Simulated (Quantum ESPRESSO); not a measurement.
# 1T-ZrSe2, 2 layers, AA stacking: a series in the field along the normal, part 2 of 4

Wanted: a table for 1T-ZrSe2, 2 layers, AA stacking against the field along the normal, and what can be fitted to it.

Quantum ESPRESSO 7.5; plane-wave DFT, PBE, GBRV ultrasoft pseudopotentials.

So far. Step 2 (Variable-cell relaxation of the reference):  The last row is no step: it is a fresh SCF in the final cell with a new plane-wave basis, +0 meV from the row before.

## 3. Self-consistent run, 0 V/Å

The self-consistent run of this member.

Level of this step: plane-wave DFT, PBE, GBRV ultrasoft pseudopotentials (Quantum ESPRESSO 7.5).

The input, m0.scf.in:

```
&control
  prefix = 'm0.scf'
  outdir = './out'
  pseudo_dir = './pseudo'
  calculation = 'scf'
  tprnfor = .true.
  tefield = .true.
  dipfield = .true.
/
&system
  ibrav = 0
  nat = 6
  ntyp = 2
  ecutwfc = 40
  ecutrho = 200
  occupations = 'smearing'
  smearing = 'fd'
  degauss = 0.002
  edir = 3
  emaxpos = 0.97
  eopreg = 0.04
  eamp = 0.0
  nbnd = 30
/
&electrons
  conv_thr = 1e-09
  mixing_beta = 0.4
  electron_maxstep = 120
  mixing_mode = 'plain'
/
ATOMIC_SPECIES
  Se  78.9710  se_pbe_v1.uspp.F.UPF
  Zr  91.2240  zr_pbe_v1.uspp.F.UPF
CELL_PARAMETERS angstrom
  3.74763766000000 0.00000000000000 0.00000000000000
  -1.87381883000000 3.24554941700000 0.00000000000000
  0.00000000000000 0.00000000000000 27.12669233200000
ATOMIC_POSITIONS crystal
  Se  0.666666666700 0.333333333300 0.329108368800
  Zr  0.000000000000 0.000000000000 0.388010416400
  Se  0.333333333300 0.666666666700 0.446779953700
  Se  0.666666666700 0.333333333300 0.553220046300
  Zr  0.000000000000 0.000000000000 0.611989583600
  Se  0.333333333300 0.666666666700 0.670891631200
K_POINTS automatic
  6 6 1 0 0 0
```

Command:

```bash
OMP_NUM_THREADS=1 mpirun -n 4 pw.x -nk 2 -in m0.scf.in > m0.scf.out
```

What it wrote:

```text
[banner, memory and clock lines left out]
Program PWSCF v.7.5 starts
[citation notice left out]

[...]
bravais-lattice index     =            0
     lattice parameter (alat)  =       7.0820  a.u.
     unit-cell volume          =    2226.5849 (a.u.)^3
     number of atoms/cell      =            6
     number of atomic types    =            2
     number of electrons       =        48.00
     number of Kohn-Sham states=           30
     kinetic-energy cutoff     =      40.0000  Ry
     charge density cutoff     =     200.0000  Ry
     scf convergence threshold =      1.0E-09
     mixing beta               =       0.4000
     number of iterations used =            8  plain     mixing
     Exchange-correlation= SLA  PW   PBE  PBE
                           (   1   4   3   4   0   0   0)

[...]
PseudoPot. # 1 for Se read from file:
     ./pseudo/se_pbe_v1.uspp.F.UPF
     Pseudo is Ultrasoft + core correction, Zval =  6.0
     Generated by new atomic code, or converted to UPF format
     Using radial grid of  877 points,  6 beta functions with:
                l(1) =   0
                l(2) =   0
                l(3) =   1
                l(4) =   1
                l(5) =   2
                l(6) =   2
     Q(r) pseudized with  8 coefficients,  rinner =    1.300   1.300   1.300
                                                       1.300   1.300

     PseudoPot. # 2 for Zr read from file:
     ./pseudo/zr_pbe_v1.uspp.F.UPF
     Pseudo is Ultrasoft + core correction, Zval = 12.0
     Generated by new atomic code, or converted to UPF format
     Using radial grid of  887 points,  6 beta functions with:
                l(1) =   0
                l(2) =   0
                l(3) =   1
                l(4) =   1
                l(5) =   2
                l(6) =   2
     Q(r) pseudized with  6 coefficients,  rinner =    1.200   1.200   1.200
                                                       1.200   1.200

     atomic species   valence    mass     pseudopotential
     Se                6.00    78.97100     Se( 1.00)
     Zr               12.00    91.22400     Zr( 1.00)

     No symmetry found

[...]
number of k points=    20  Fermi-Dirac smearing, width (Ry)=  0.0020
[...]
Dense  grid:   106191 G-vectors     FFT dimensions: (  32,  32, 240)

     Smooth grid:    76233 G-vectors     FFT dimensions: (  30,  30, 216)

     Initial potential from superposition of free atoms

     starting charge      47.9954, renormalised to      48.0000

     negative rho (up, down):  1.225E-01 0.000E+00

     Adding external electric field

     Computed dipole along edir(3) :
        Dipole                0.0000 Ry au,          0.0000 Debye
        Dipole field          0.0000 Ry au,

        Potential amp.       -0.0000 Ry
        Total length         49.2115 bohr

     Starting wfcs are   42 randomized atomic wfcs

     per-process dynamical memory:    67.2 Mb

     Self-consistent Calculation

     iteration #  1     ecut=    40.00 Ry     beta= 0.40
     Davidson diagonalization with overlap
     ethr =  1.00E-02,  avg # of iterations =  2.0

     Threshold (ethr) on eigenvalues was too large:
     Diagonalizing with lowered threshold

     Davidson diagonalization with overlap
     ethr =  4.75E-04,  avg # of iterations =  1.9

     negative rho (up, down):  1.240E-01 0.000E+00

     Adding external electric field

     Computed dipole along edir(3) :
        Dipole                0.0002 Ry au,          0.0004 Debye
        Dipole field          0.0000 Ry au,

        Potential amp.       -0.0001 Ry
        Total length         49.2115 bohr

     total energy              =    -373.26928012 Ry
     estimated scf accuracy    <       0.23437724 Ry

     iteration #  2     ecut=    40.00 Ry     beta= 0.40
[...]
negative rho (up, down):  1.252E-01 0.000E+00

[...]
Dipole               -0.0006 Ry au,         -0.0016 Debye
[...]
total energy              =    -373.29561523 Ry
     estimated scf accuracy    <       0.04369824 Ry

     iteration #  3     ecut=    40.00 Ry     beta= 0.40
[...]
negative rho (up, down):  1.261E-01 0.000E+00

[...]
Dipole                0.0014 Ry au,          0.0036 Debye
[...]
total energy              =    -373.30437390 Ry
     estimated scf accuracy    <       0.01411535 Ry

     iteration #  4     ecut=    40.00 Ry     beta= 0.40
[...]
negative rho (up, down):  1.268E-01 0.000E+00

[...]
Dipole               -0.0091 Ry au,         -0.0230 Debye
[...]
total energy              =    -373.30555413 Ry
     estimated scf accuracy    <       0.00230313 Ry

     iteration #  5     ecut=    40.00 Ry     beta= 0.40
[...]
negative rho (up, down):  1.270E-01 0.000E+00

[...]
Dipole                0.0042 Ry au,          0.0108 Debye
[...]
total energy              =    -373.30536997 Ry
     estimated scf accuracy    <       0.00620259 Ry

     iteration #  6     ecut=    40.00 Ry     beta= 0.40
[...]
negative rho (up, down):  1.270E-01 0.000E+00

[...]
Dipole               -0.0063 Ry au,         -0.0161 Debye
[...]
total energy              =    -373.30591177 Ry
     estimated scf accuracy    <       0.00021723 Ry

[...]
iteration # 11     ecut=    40.00 Ry     beta= 0.40
[...]
negative rho (up, down):  1.270E-01 0.000E+00

[...]
Dipole                0.0000 Ry au,          0.0000 Debye
[...]
total energy              =    -373.30597206 Ry
     estimated scf accuracy    <       0.00000011 Ry

     iteration # 12     ecut=    40.00 Ry     beta= 0.40
[...]
negative rho (up, down):  1.270E-01 0.000E+00

[...]
Dipole                0.0000 Ry au,          0.0000 Debye
[...]
total energy              =    -373.30597214 Ry
     estimated scf accuracy    <       0.00000003 Ry

     iteration # 13     ecut=    40.00 Ry     beta= 0.40
[...]
negative rho (up, down):  1.270E-01 0.000E+00

[...]
Dipole                0.0000 Ry au,          0.0000 Debye
[...]
total energy              =    -373.30597214 Ry
     estimated scf accuracy    <          1.2E-09 Ry

     iteration # 14     ecut=    40.00 Ry     beta= 0.40
[...]
negative rho (up, down):  1.270E-01 0.000E+00

[...]
Dipole               -0.0000 Ry au,         -0.0000 Debye
[...]
End of self-consistent calculation

          k = 0.0000 0.0000 0.0000 (  9457 PWs)   bands (ev):

   -48.9810 -48.9810 -27.0348 -27.0345 -26.9133 -26.9133 -26.9133 -26.9133
   -12.7429 -12.5155 -11.8368 -11.5873  -4.1241  -3.4223  -2.0666  -2.0666
    -2.0289  -2.0289  -1.2746  -0.1140   0.3913   0.3913   0.5142   0.5142
     1.5558   1.5558   1.5742   1.5742   1.9943   2.2879

          k = 0.0000 0.1925 0.0000 (  9491 PWs)   bands (ev):

   -48.9775 -48.9775 -27.0227 -27.0225 -26.9648 -26.9648 -26.9244 -26.9244
   -12.5012 -12.2790 -11.7957 -11.5879  -3.7970  -3.1720  -2.7683  -2.4515
    -1.9731  -1.9059  -1.2862  -1.1481  -0.5748  -0.3006  -0.1552   0.0140
     1.4815   1.5033   2.3122   2.3348   2.4651   2.8438

[...]
the Fermi energy is     0.6381 ev

!    total energy              =    -373.30597214 Ry
     estimated scf accuracy    <          4.4E-10 Ry
     smearing contrib. (-TS)   =      -0.00002728 Ry
     internal energy E=F+TS    =    -373.30594486 Ry

     The total energy is F=E-TS. E is the sum of the following terms:
     one-electron contribution =   -2001.18958584 Ry
     hartree contribution      =    1005.09168233 Ry
     xc contribution           =    -154.46026473 Ry
     ewald contribution        =     777.25222338 Ry
     electric field correction =       0.00000000 Ry

     convergence has been achieved in  14 iterations

     negative rho (up, down):  1.270E-01 0.000E+00

     Forces acting on atoms (cartesian axes, Ry/au):

     atom    1 type  1   force =    -0.00000000    0.00000006   -0.00297802
     atom    2 type  2   force =     0.00000007   -0.00000013   -0.00298246
     atom    3 type  1   force =     0.00000002    0.00000001   -0.00135902
     atom    4 type  1   force =     0.00000005    0.00000005    0.00135841
     atom    5 type  2   force =    -0.00000014   -0.00000001    0.00298351
     atom    6 type  1   force =     0.00000000    0.00000003    0.00297759

     Total force =     0.006263     Total SCF correction =     0.000074

[...]
```

Wall time 55 s (4 MPI ranks of Arm Neoverse V1, shared host); peak memory 0.69 GiB.

This step gave:

* free energy: -5079.0865 eV
* energy at zero smearing: -5079.0863 eV
* Fermi energy: 0.6381 eV
* dipole along the normal: 0 e·Å
* valence top, on the run's zero: 0.5142 eV
* conduction bottom, on the run's zero: 0.7731 eV
* gap by band count: 0.2589 eV

## 4. Potential by pp.x, 0 V/Å

plot_num = 11 writes the bare and Hartree potential, from which vacuum levels or, in a crystal, the mean potential are read.

The input, m0.pot.in:

```
&inputpp
  prefix = 'm0.scf'
  outdir = './out'
  filplot = 'm0.pot.dat'
  plot_num = 11
/
```

Command:

```bash
OMP_NUM_THREADS=1 mpirun -n 4 pp.x -in m0.pot.in > m0.pot.out
```

What it wrote:

```text
[banner, memory and clock lines left out]
Program POST-PROC v.7.5 starts

          URL

     ./out/m0.scf.save/

     IMPORTANT: XC functional enforced from input :
     Exchange-correlation= PBE
                           (   1   4   3   4   0   0   0)
     Any further DFT definition will be discarded
     Please, verify this is what you really want

     negative rho (up, down):  1.270E-01 0.000E+00

     Adding external electric field

     Computed dipole along edir(3) :
        Dipole               -0.0000 Ry au,         -0.0000 Debye
        Dipole field         -0.0000 Ry au,

        Potential amp.        0.0000 Ry
        Total length         49.2115 bohr

     Calling punch_plot, plot_num =  11

     Adding external electric field

     Computed dipole along edir(3) :
        Dipole               -0.0000 Ry au,         -0.0000 Debye
        Dipole field         -0.0000 Ry au,

        Potential amp.        0.0000 Ry
        Total length         49.2115 bohr

     Writing data to file  m0.pot.dat
     Message from routine chdens:
     namelist plot not found or invalid, exiting
```

Wall time 1.1 s (4 MPI ranks); peak memory 0.12 GiB.

Numbers from this step:

| Item | Value |
| --- | --- |
| slope of the potential above | 2.03e-5 eV/Å |
| upper vacuum line continued to the top atoms, over the valence top | 5.485 eV |
| slope of the potential below | -1.58e-5 eV/Å |
| lower vacuum line continued to the bottom atoms, over the valence top | 5.485 eV |
| vacuum level at the upper face over the valence top of the mesh | 5.485 eV |
| vacuum level at the lower face over the valence top of the mesh | 5.485 eV |

The potential energy, planar mean oscillates, so the rows of the table below give means over windows of 1.98 Å about each position, cut where the curve ends. Its maxima inside the range that stand out by 2 % of the span (Å: eV): 9.6: -5.09, 11.4: -5.11, 13.6: 4.36, 15.7: -5.11, 17.5: -5.09. Its minima: 8.9: -11.6, 10.5: -19.6, 12.1: -11.7, 15.0: -11.7, 16.6: -19.6, 18.2: -11.6.

Electrostatic potential energy of an electron, with the sawtooth; zero at the highest filled level of the SCF mesh. Potential energy, planar mean against z; means over each step:

z (Å), potential energy, planar mean (eV) and a bar from the least value:
```
     0.99        5.5 ##############################
     2.97        5.5 ##############################
     4.95        5.5 ##############################
     6.93        5.1 #############################
     8.91       -5.9 ##########
    10.89      -11.8 
    12.87       -1.9 #################
    14.85       -5.2 ###########
    16.83      -11.5 
    18.81       -2.6 ################
    20.79        5.4 ##############################
    22.77        5.5 ##############################
    24.75        5.5 ##############################
    26.73        5.5 ##############################
```

(Part 2 of 4 ends here.)

[Logs are printed without paths, hosts, clocks, repeated set-up lines and the standing remarks that a program may print on its own settings, such as how far it seeks lower states.]

[Hosts, paths, dates, database ids (printed as entryN), source tags and the programs' standing remarks are cut or masked in the printed files.]

[Maps of the electrostatic potential energy from the unnamed code leave out the sawtooth potential of an applied field or a dipole correction, so their vacuum need not be flat; planar profiles and work functions include it.]
